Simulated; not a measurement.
# A thicker film of MgSe (110) from two thinner ones

In a field along its normal an insulating film takes a dipole p. Written as a length, p/(ε₀AE), it should grow by 1 − 1/ε for each ångström added.

**Method.** Plane waves with PAW datasets (the program's set soft_2), PBEsol; rocksalt films relaxed at a bulk in-plane lattice constant near the measured one, then held in weak fields of both signs with a dipole correction (A is the cell's area, E the outer field).

| run | distance between the outer atoms (Å) | p/(ε₀AE) (Å) |
| --- | --- | --- |
| 5 units | 7.822 | 9.216 |
| 8 units | 13.678 | 14.156 |
| 12 units | 21.360 | ? |

Q: Estimate the withheld value from the rows shown.

Two rows fix a line: slope = (14.156 − 9.216) / (13.678 − 7.822) = 0.8436, intercept 2.6173. That slope means ε = 1/(1 − 0.8436) = 6.39. At 21.360 it gives 0.8436 × 21.360 + 2.6173 = 20.637 Å, beyond the rows fitted. Rounding of the rows alone allows about ±0.003 Å there; two rows can't show whether the line holds.

The run itself gives 20.702 Å: a miss of +0.065 Å, or 0.3 % of the value. The length is met to within 1 %, though ε is more sensitive than the length: the two thickest films give ε = 6.76.

Caveats: This is the electronic response alone. A unit is one step of the cut along the normal (a plane, a pair of planes or a cell), and the layers relax along it, away from their bulk spacing where the functional's lattice constant differs from the one held.

Measured cost of this study's runs, whether or not they are used above (PBEsol, MgSe, k-mesh 8×6×1, cutoff 420 eV), all on 4 threads of Arm Neoverse V1, shared host:

| run | atoms | runs | wall time |
| --- | --- | --- | --- |
| relaxation of atoms | 10 | 3 | 78 s to 2.5 min each |
| SCF | 10 | 2 | 34 to 35 s each |
| relaxation of atoms | 16 | 1 | 6.3 min |
| SCF | 16 | 2 | 89 to 91 s each |
| relaxation of atoms and DOS | 24 | 1 | 13 min |
| SCF | 24 | 2 | 3.1 to 3.2 min each |
| relaxation of atoms | 24 | 2 | 6.8 to 6.9 min each |
